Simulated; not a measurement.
# As (honeycomb bilayer): band gap by G0W0 on PBE, part 2 of 2

Wanted: the gap of As (honeycomb bilayer) with a many-body correction, and the time that it takes.

PBE, then G0W0 on it, plane waves, PAW. Known limits of the many-body steps: finite bands, screening cutoff and k mesh; no spin-orbit coupling in G0W0.

So far. Step 2 (Relaxation): The program's warnings for this run: xc potential rough in thin density. Step 3 (Bands along the symmetry lines): Over mesh and path the gap is 0.391 eV, from k = (0.067, 0.067, 0.000) to k = (0.350, 0.000, 0.000). The least direct gap found is 1.194 eV, at k = Γ.

In doubt: masses and optical values from hybrid runs of this build are listed as unsure (in some of the runs), which bears on the screening that GW takes from such a start.

**4. One-shot GW**

G0W0 replaces the xc potential by a self-energy built once from the orbitals of the start. Levels are corrected in the window of bands that the input names, at points of the mesh.

This step: G0W0 on PBE, plane waves, PAW; PAW set soft_1.

File input.yaml:

```yaml
crystal:
  lattice:
    - [3.614021696, 0.0, 0.0]
    - [-1.807010848, 3.1298345985, 0.0]
    - [0.0, 0.0, 34.1]
  atoms:
    - { symbol: As, position: [0.3333333333, 0.6666666667, 0.4606872782] }
    - { symbol: As, position: [0.6666666667, 0.3333333333, 0.4201710997] }
    - { symbol: As, position: [0.0, 0.0, 0.5798289003] }
    - { symbol: As, position: [0.6666666667, 0.3333333333, 0.5394617589] }
  periodic: [true, true, false]
kpoints:
  mp_grid: { grid: [6, 6, 1] }
hamiltonian:
  xc: pbe
  pseudopotentials: { kind: paw, paw: { folder: soft_1 } }
scf:
  occupations: { method: fixed }
  convergence: { dr2_threshold: 1.0e-10 }
gw:
  n_empty_bands: 568
  ecut_chi: 75.0
  qp_bands: [v2, c2]
  qp_kpoints: band_edges
  screening: { model: contour_deformation }
```

The run is started by

```console
> dft run input.yaml --threads 4 --pin off --max-ram 17510MiB --backend cpu --events-out ev --progress --plain --runs-dir out
```

Numbers of over 12 decimals in the logs are rounded to 6 here.

The log of the run:

```text
[...]
Crystal: 4 atoms, lattice volume = 385.715 Å³
Basis set: ecut = 420 eV, 7433 PW (Γ)
Bands: 36, of which v1, the nominal top of the filled ones, is band 30 counted from 1 (29 counted from 0)
Symmetry: 6 space group operations
[...]
k-points: 7 of 36 (time reversal used)
[...]
SCF iter  15: F=-19424.468667 eV  HF=-19424.468667 eV  |F-HF|=2.91e-11  |Δ(HF+E_count)|=  6.55e-11  Δρ=2.26e-8  dr2=1.99e-11  ethr=1.00e-12  ⟨swp⟩=13.6  Hψ=1092  notcnv=0
SCF 1 converged in 15 iterations: F = -19424.468667 eV  dr2 = 1.99e-11
[...]
WARN: eigensolver did not converge (k=6): 2 band(s) unlocked after 6 eigensolves, warm-restarted (20 sweeps on the last) at ethr=1.06e-11 eV (storage-precision floor; scheduled 1.00e-12 eV) (lowest unlocked band 601, counted from 0; max residual 2.93e-4 eV among the unlocked bands, 2.93e-4 eV over every band; other slots of this pass that fall short are told together in one closing line; warning suppressed until the next SCF loop or pass starts)
G₀W₀ screening: q 1/7
[... further progress lines ...]
SCF converged after 15 iterations
Free energy (F): -19424.468667 eV
[...]
Internal energy: -19424.468667 eV  (E = F + TS)
E sigma→0 (E₀):  -19424.468667 eV
Fermi energy:    -4.734271 eV
[...]
--- Band table (eV; the first three rows and the last of 7) ---
  k-point 0: bands = [... 26 lower, -5.5657, -5.3575, -5.3575, -4.7912, -3.5974, -2.4814, -2.1147, -2.1147, ... 2 higher]
  k-point 1: bands = [... 26 lower, -6.3015, -6.2579, -5.9786, -4.7343, -3.1809, -2.8471, -1.5878 (-1.5878°), -1.2454 (-1.2454°), ... 2 higher]
  k-point 2: bands = [... 26 lower, -7.1474, -6.8303, -6.4706, -5.9410, -4.1155, -3.0224, -1.6309, -1.4100, ... 2 higher]
  k-point 6: bands = [... 26 lower, -8.1280, -7.5696, -7.3507, -6.7661, -3.6002, -3.2234, -1.4323, -0.5178, ... 2 higher]
  ° read free of the cell's end (the report's vacuum.weakly_bound_levels)
--- G₀W₀: contour deformation, 7 samples at zero and on the imaginary axis and 2 off it, 36 q-points, 568 empty bands' worth ---
  eigenvalues of the whole cell's RPA ε∞ on this k-mesh (on a slab, of 1 + 4πα/V) = 1.2226, 5.4533, 5.4533; static W/v taken at q = 0 is 0.376049
  band pass: the eigensolver left bands unlocked in 1 slot; of largest residual, k=6: 1 band unlocked, the lowest band 602 (counted from 1), max residual 7.00e-5 eV over all its bands; `*` marks the rows of those k-points, and any row can be off: every row's sums read bands of every k-point
  gw.qp_kpoints: band_edges: 5 of 7 stored k-points solved, in 1 pass; an edge of the gap read off the rows below is read off those points alone
    valence top: of the k-points left out ik 4 came nearest to being solved in a further pass, in band 30 (counted from 1, as in the quasiparticle table): it holds the edge there only if its correction is more favourable than any solved in that band by at least 0.618 eV; those differ by 0.119 eV
    conduction bottom: of the k-points left out ik 5 came nearest to being solved in a further pass, in band 31 (counted from 1, as in the quasiparticle table): it holds the edge there only if its correction is more favourable than any solved in that band by at least 1.071 eV; those differ by 0.268 eV
    ik  band        ε_KS         Σx   Σc(E_QP)       V_xc       Z   E_QP_lin       E_QP  E_QP is
     0    29     -5.3575   -16.3153     0.9913   -14.9614  0.7369    -5.7246    -5.7201  root
     0    30     -4.7912   -13.7074     0.3883   -13.0147  0.7345    -5.0977    -5.0955  root
     0    31     -3.5974   -10.4591    -3.4081   -14.3243  0.7462    -3.1340    -3.1403  root
     0    32     -2.4814   -10.5244    -3.6268   -14.5509  0.7340    -2.0746    -2.0818  root
     1    29     -5.9786   -16.1722     1.1958   -14.5868  0.7300    -6.3719    -6.3681  root
     1    30     -4.7343   -14.8345     0.6397   -13.8628  0.7314    -5.0690    -5.0663  root
     1    31     -3.1809    -9.4921    -3.4603   -13.3031  0.7342    -2.8269    -2.8303  root
     1    32     -2.8471    -9.1753    -3.4417   -12.9354  0.7359    -2.5253    -2.5288  root
     2    29     -6.4706   -15.1005     1.4930   -13.1832  0.7049    -6.9036    -6.8950  root
     2    30     -5.9410   -15.2108     1.2774   -13.5278  0.7166    -6.3519    -6.3465  root
     2    31     -4.1155    -8.7787    -3.1418   -12.1690  0.7452    -3.8655    -3.8670  root
     2    32     -3.0224    -8.7369    -3.5334   -12.5407  0.7383    -2.7496    -2.7520  root
     3    29     -7.1476   -15.1391     1.7638   -12.9271  0.6991    -7.6036    -7.5958  root
     3    30     -6.6194   -15.1520     1.5080   -13.2207  0.7088    -7.0498    -7.0428  root
     3    31     -3.7179    -8.8743    -3.3391   -12.4809  0.7416    -3.4496    -3.4504  root
     3    32     -3.4609    -8.4148    -3.4165   -12.0654  0.7457    -3.2237    -3.2268  root
     6    29     -7.3507   -15.6160     2.0201   -13.1415  0.6878    -7.8130    -7.8051  root *
     6    30     -6.7661   -15.8219     1.6953   -13.7062  0.7078    -7.1937    -7.1865  root *
     6    31     -3.6002    -7.8323    -3.2814   -11.3033  0.7357    -3.4117    -3.4107  root *
     6    32     -3.2234    -8.1447    -3.3963   -11.7877  0.7369    -2.9755    -2.9768  root *
```

Wall time 11 min (4 threads of Arm Neoverse V1, shared host); peak memory 7 GiB; 44 min of CPU time.

Numbers from this step:

* bands summed: 598
* plane waves in the screening matrix: 607
* q-points in the mesh: 36
* G0W0 gap over the corrected points: 1.199 eV
* k of the valence top: 0, 0.1667, 0
* k of the conduction bottom: 0, 0.3333, 0
* starting gap on the mesh: 0.6188 eV
* Z at the valence top: 0.7314
* Z at the conduction bottom: 0.7452
* least direct G0W0 gap over the corrected points: 1.955 eV

Over 5 of 7 irreducible mesh points the G0W0 gap is 1.199 eV, from k = (0.000, 0.167, 0.000) to k = (0.000, 0.333, 0.000). The PBE gap of this run on the mesh is 0.619 eV. The two states that bound the G0W0 gap lie that far apart at the start, so the correction of the gap is 1.199 − 0.619 = +0.580 eV. The program's warnings for this run: eigensolver not converged.

Labels follow the order of the start: v1 is the top filled band, c1 the lowest empty one; levels that stay degenerate share a row, the window can cut a multiplet, doubted levels are not marked in this list, bands outside the window were not corrected, and the list may be a part of the corrected levels. Levels before and after the correction, in eV, zero at the valence-band top of each column:

```csv
,conduction bottom,valence top
Kohn-Sham,0.62,0.00
G0W0,1.20,0.00
```

```csv
,level,occupation,energy (eV)
Kohn-Sham,(0 0.167 0) v2,2,-1.244
Kohn-Sham,(0 0.167 0) v1,2,0.000
Kohn-Sham,(0 0.167 0) c1,0,1.553
Kohn-Sham,(0 0.167 0) c2,0,1.887
Kohn-Sham,(0 0.333 0) v2,2,-1.736
Kohn-Sham,(0 0.333 0) v1,2,-1.207
Kohn-Sham,(0 0.333 0) c1,0,0.619
Kohn-Sham,(0 0.333 0) c2,0,1.712
G0W0,(0 0.167 0) v2,2,-1.302
G0W0,(0 0.167 0) v1,2,0.000
G0W0,(0 0.167 0) c1,0,2.236
G0W0,(0 0.167 0) c2,0,2.537
G0W0,(0 0.333 0) v2,2,-1.829
G0W0,(0 0.333 0) v1,2,-1.280
G0W0,(0 0.333 0) c1,0,1.199
G0W0,(0 0.333 0) c2,0,2.314
```

The parts of the quasiparticle energy for the two states that bound the G0W0 gap, in eV on the run's own scale (QP = start + Σx + Σc − Vxc, with Σc at the quasiparticle energy):

```csv
edge,k,band,start,Σx,Σc,Vxc,Z,QP
valence top,"(0.000, 0.167, 0.000)",30,−4.734,−14.835,0.640,−13.863,0.731,−5.066
conduction bottom,"(0.000, 0.333, 0.000)",31,−4.115,−8.779,−3.142,−12.169,0.745,−3.867
```

**5. Spin-orbit coupling in PBE**

This run has two-component orbitals with spin-orbit coupling.

This step: DFT, PBE with spin-orbit coupling, plane waves, PAW; PAW set soft_1.

File input.yaml:

```yaml
crystal:
  lattice:
    - [3.614021696, 0.0, 0.0]
    - [-1.807010848, 3.1298345985, 0.0]
    - [0.0, 0.0, 34.1]
  atoms:
    - { symbol: As, position: [0.3333333333, 0.6666666667, 0.4606872782] }
    - { symbol: As, position: [0.6666666667, 0.3333333333, 0.4201710997] }
    - { symbol: As, position: [0.0, 0.0, 0.5798289003] }
    - { symbol: As, position: [0.6666666667, 0.3333333333, 0.5394617589] }
  periodic: [true, true, false]
kpoints:
  mp_grid: { grid: [6, 6, 1] }
  band_path:
    path:
      - [0.0, 0.0, 0.0]
      - [0.5, 0.0, 0.0]
      - [0.3333333333, 0.3333333333, 0.0]
      - [0.0666666667, 0.0666666667, 0.0]
      - [0.35, 0.0, 0.0]
    npoints: 1
hamiltonian:
  xc: pbe
  pseudopotentials: { kind: paw_fr, paw: { folder: soft_1 } }
scf:
  occupations: { method: fermi_dirac, width: 0.02 }
  n_extra_bands: 10
magnetization:
  noncollinear: true
  spin_orbit: true
output:
  eigenvalues: true
  forces: true
  stress: true
```

The log of the run:

```text
[...]
non-collinear run that drives no moment, with spin-orbit: no starting moment large enough to seed its density (crystal.atoms[].spin), no starting occupations that ask for one, no magnetisation constraint and no magnetic field, so the semilocal B_xc is pinned to zero
Crystal: 4 atoms, lattice volume = 385.715 Å³
Basis set: ecut = 420 eV, 7433 PW (Γ), exchange–correlation on 50×50×480 points (8 copies of the dense FFT grid, shifted against one another)
Bands: 70, of which v1, the nominal top of the filled ones, is band 60 counted from 1 (59 counted from 0)
Symmetry: 6 space group operations + 6 with time reversal
[...]
k-points: 7 of 36 (time reversal used)
Projection manifold: j_resolved (fully-relativistic pseudo-atomic orbitals)
[...]
SCF iter   1: F=—  HF=-19425.046709 eV  |F-HF|=—  |Δ(HF+E_count)|=         —  Δρ=1.32e-2  dr2=5.42e-1  dr2_m=0.00e0 (ungated)  ethr=9.03e-4  |M|=0.00e0 ∫|m|=0.00e0 μB  |m|>n=0.0e0 m-floor=0.0e0 τ_xc=0.0e0  β_m=0.30  ⟨swp⟩=2.0  Hψ=3169  notcnv=0
[...]
spin=Noncollinear: Resta preconditioning applied to the charge; magnetization (m_x, m_y, m_z) channels mix plain (no charge-response kernel on spin).
SCF iter   2: F=—  HF=-19425.006976 eV  |F-HF|=—  |Δ(HF+E_count)|=   3.97e-2  Δρ=9.51e-3  dr2=2.77e-1  dr2_m=0.00e0 (ungated)  ethr=9.03e-4  |M|=0.00e0 ∫|m|=0.00e0 μB  |m|>n=0.0e0 m-floor=0.0e0 τ_xc=0.0e0  β_m=0.62  ⟨swp⟩=2.6  Hψ=664  notcnv=0
[...]
SCF iter  10: F=-19424.975477 eV  HF=-19424.975477 eV  |F-HF|=6.69e-9  |Δ(HF+E_count)|=   2.55e-7  Δρ=1.36e-6  dr2=9.14e-9  dr2_m=0.00e0 (ungated)  ethr=1.67e-10  |M|=0.00e0 ∫|m|=0.00e0 μB  |m|>n=0.0e0 m-floor=0.0e0 τ_xc=0.0e0  ⟨swp⟩=16.4  Hψ=2972  notcnv=0
SCF 1 converged in 10 iterations: F = -19424.975477 eV  dr2 = 9.14e-9
[...]
SCF converged after 10 iterations
Magnetization: |M| = 0.0000 μB,  M = (+0.0000, +0.0000, +0.0000) μB
Absolute magnetization: 0.0000 μB (∫|m|)
  site 0: m = (+0.0000, +0.0000, +0.0000) μB, |m| = 0.0000 μB  (R = 1.03 Å)
  site 1: m = (+0.0000, +0.0000, +0.0000) μB, |m| = 0.0000 μB  (R = 1.03 Å)
  site 2: m = (+0.0000, +0.0000, +0.0000) μB, |m| = 0.0000 μB  (R = 1.03 Å)
  site 3: m = (+0.0000, +0.0000, +0.0000) μB, |m| = 0.0000 μB  (R = 1.03 Å)
Free energy (F): -19424.975477 eV
[...]
Internal energy: -19424.975477 eV  (E = F + TS)
E sigma→0 (E₀):  -19424.975477 eV
Entropy (-TS):   -0.000000 eV (-0.000 meV/atom)
Fermi energy:    -4.421506 eV
[...]
--- Forces (eV/Å), atoms counted from 1 ---
  atom   1  As     0.00000000    -0.00000000    -0.07737279
  atom   2  As     0.00000000     0.00000000    -0.09610418
  atom   3  As    -0.00000000     0.00000000     0.10050853
  atom   4  As    -0.00000000    -0.00000000     0.07296117
  max |Σ_I F_I| component: 7.27e-6 eV/Å
--- 2D stress c σ (N/m, compression-positive) ---
        1.715643       0.000000       0.000000
       -0.000000       1.715643       0.000000
        0.000000       0.000000       0.000000
  P = ½ c Tr σ = 1.7156 N/m
--- Band table (eV; the first three rows and the last of 7) ---
  k-point 0: bands = [... 56 lower, -5.2322, -5.2322, -4.7655, -4.7655, -3.6044, -3.6044, -2.5043, -2.5043, ... 6 higher]
  k-point 1: bands = [... 56 lower, -5.9782, -5.9772, -4.7346, -4.7244, -3.1865, -3.1860, -2.8523, -2.8490, ... 6 higher]
  k-point 2: bands = [... 56 lower, -6.4662, -6.4490, -5.9437, -5.9239, -4.1156, -4.1137, -3.0248, -3.0227, ... 6 higher]
  k-point 6: bands = [... 56 lower, -7.3881, -7.3122, -6.7682, -6.7644, -3.6044, -3.5974, -3.2335, -3.2115, ... 6 higher]
  ° read free of the cell's end (the report's vacuum.weakly_bound_levels)
```

Wall time 30 s (4 threads); peak memory 2.1 GiB; 2 min of CPU time.

This step gave:

| Property | Result |
| --- | --- |
| gap | 0.3670 eV |
| valence top at | k = (0.067, 0.067, 0.000) |
| conduction bottom at | k = (0.350, 0.000, 0.000) |
| least direct gap | 1.161 eV |
| cell height | 34.1 Å |
| thickness between outer atoms | 5.444 Å |
| ionisation potential (top face) | 4.563 eV |
| electron affinity (top face) | 4.196 eV |

Over mesh and listed points the gap is 0.367 eV, from k = (0.067, 0.067, 0.000) to k = (0.350, 0.000, 0.000). The least direct gap found is 1.161 eV, at k = Γ. PBE+SOC against PBE: 0.367 − 0.391 = −0.024 eV, with the same mesh, set of files (read in its fully relativistic form for the spin-orbit run) and cutoff, and both edges at the same k points. The spin-orbit run sees mesh and listed points alone, so its gap is an upper bound: the coupling can move an edge off these points, the more so as this crystal has no centre of inversion, and the change over the zone, its sign included where it is small, is not known.

**6. Side by side**

Each gap is the least one over the points named; times are wall times on shared hosts, not benchmarks. A G0W0 time includes the run's own self-consistent start. Runs with listed points see these and the mesh alone, so an edge that moves elsewhere is missed. Rows marked * are further runs, not shown as steps, whose inputs differ from the G0W0 step on the same start in the columns given; solver thresholds can differ too.

```csv
level,mesh,"files, cutoff","bands summed, screening",points,gap (eV),valence top,conduction bottom,least direct gap (eV),time
PBE,6×6×1,"soft_1 PAW, 420 eV",-,mesh and path,0.391,"(0.067, 0.067, 0.000)","(0.350, 0.000, 0.000)",1.194,7.6 s
PBE+SOC,6×6×1,"soft_1 PAW, 420 eV",-,mesh and listed points,0.367,"(0.067, 0.067, 0.000)","(0.350, 0.000, 0.000)",1.161,30 s
G0W0@PBE*,6×6×1,"soft_1 PAW, 420 eV","259, 41 eV",5 of 7 irreducible mesh points,1.078,"(0.000, 0.167, 0.000)","(0.000, 0.333, 0.000)",1.928,1.8 min
G0W0@PBE,6×6×1,"soft_1 PAW, 420 eV","598, 75 eV",5 of 7 irreducible mesh points,1.199,"(0.000, 0.167, 0.000)","(0.000, 0.333, 0.000)",1.955,11 min
```

**7. Summary of results**

* PBE gap over mesh and path: 0.391 eV, from k = (0.067, 0.067, 0.000) to k = (0.350, 0.000, 0.000)
* G0W0@PBE gap over 5 of 7 irreducible mesh points: 1.199 eV, from k = (0.000, 0.167, 0.000) to k = (0.000, 0.333, 0.000)
* PBE+SOC gap over mesh and listed points: 0.367 eV
* GW settings: 6×6×1 mesh, 568 empty bands, screening to 75 eV, PAW set soft_1 files
* known limits: finite bands, screening cutoff and k mesh; no spin-orbit coupling in G0W0

What this shows: Over 5 of 7 irreducible mesh points the G0W0 gap is 1.199 eV, from k = (0.000, 0.167, 0.000) to k = (0.000, 0.333, 0.000). The PBE gap of this run on the mesh is 0.619 eV. The two states that bound the G0W0 gap lie that far apart at the start, so the correction of the gap is 1.199 − 0.619 = +0.580 eV. The valence state moves by −5.066 − (−4.734) = −0.332 eV and the conduction state by −3.867 − (−4.115) = +0.248 eV, on the run's own scale; with 259 bands the edge states move by −0.019 and +0.440 eV, so the split between the edges depends on the bands and cutoff. Over mesh and path, PBE puts the valence top at k = (0.067, 0.067, 0.000) and conduction bottom at k = (0.350, 0.000, 0.000), where no G0W0 correction was computed. The G0W0 gap over the whole zone is therefore not known from this run; at its settings it can only be equal to or under the 1.199 eV found, and no correction is carried over from another point. For the start itself the gap is 0.391 eV over mesh and path and 0.619 eV on the mesh of the G0W0 run. From 259 bands and 41 eV to 598 bands and 75 eV the gap moves by 1.199 − 1.078 = +0.121 eV; bands and screening cutoff rise together, so their parts are not told apart. Two runs can't test a law of convergence, so the limit is not known. G0W0 on other starts in this series, not shown as steps and not all at these settings: 1.385 eV on HSE06 (6×6×1, soft_1 PAW, 294 bands, 45 eV). PBE+SOC against PBE: 0.367 − 0.391 = −0.024 eV, with the same mesh, set of files (read in its fully relativistic form for the spin-orbit run) and cutoff, and both edges at the same k points. The spin-orbit run sees mesh and listed points alone, so its gap is an upper bound: the coupling can move an edge off these points, the more so as this crystal has no centre of inversion, and the change over the zone, its sign included where it is small, is not known. What spin-orbit coupling does to the G0W0 levels was not computed, so no sum with the G0W0 gap is formed. For the G0W0 step: the program's warnings for this run: eigensolver not converged. The G0W0 runs are scalar-relativistic. No pair of G0W0 runs that differ in the mesh alone is shown (6×6×1 is a supercell whose nearest images lie 22 Å apart), so the error from the mesh is not known here. G0W0 is shown with one set of atomic data (soft_1 PAW), so the error from the files is not known here.

[Paths, hosts, dates, memory and timing lines, banners, echoed tables and standing remarks are left out of the program output.]

[Logs are printed without paths, hosts, clocks, repeated set-up lines and the standing remarks that a program may print on its own settings, such as how far it seeks lower states.]

[Runs of the session that timed out or met a known fault of the program may be left out.]

[Cells called generated may have been cut or substituted from an entry of the Crystallography Open Database or the Materials Project.]

[Hosts, paths, dates, database ids (printed as entryN), source tags and the programs' standing remarks are cut or masked in the printed files.]
